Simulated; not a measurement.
# Calculated records

```xyz
3
Lattice="0.000 2.888 2.888 2.888 0.000 2.888 2.888 2.888 0.000" Properties=species:S:1:pos:R:3 pbc="T T T" subject="Cd2C (model cell, started as antifluorite): the cell at rest" method="DFT PBEsol, scalar-relativistic, plane waves, PAW" program="unnamed code" settings_of_one_run="cutoff 420 eV, 12×12×12 k-mesh, Methfessel-Paxton occupations, smearing width 0.2 eV" cost="4 runs, 6.8 s in all on 4 threads of AMD EPYC 9R14 (Zen 4), shared host (the runs of this entry)" notes="The structure was built from a prototype and need not be the compound’s stable phase. The starting cell was built on a prototype and not taken from a measurement, so the phase need not exist." space_group_after_relaxation_within_0p01_a="Fm-3m" lattice_constant_a="5.777 Å" lattice_constant_b="5.777 Å" lattice_constant_c="5.777 Å" volume_per_atom="16.1 Å³"
C     0.000    0.000    0.000
Cd    1.444    1.444    1.444
Cd    4.333    4.333    4.333
```

[Logs are printed without paths, hosts, clocks, repeated set-up lines and the standing remarks that a program may print on its own settings, such as how far it seeks lower states.]

[Hosts, paths, dates, database ids (printed as entryN), source tags and the programs' standing remarks are cut or masked in the printed files.]
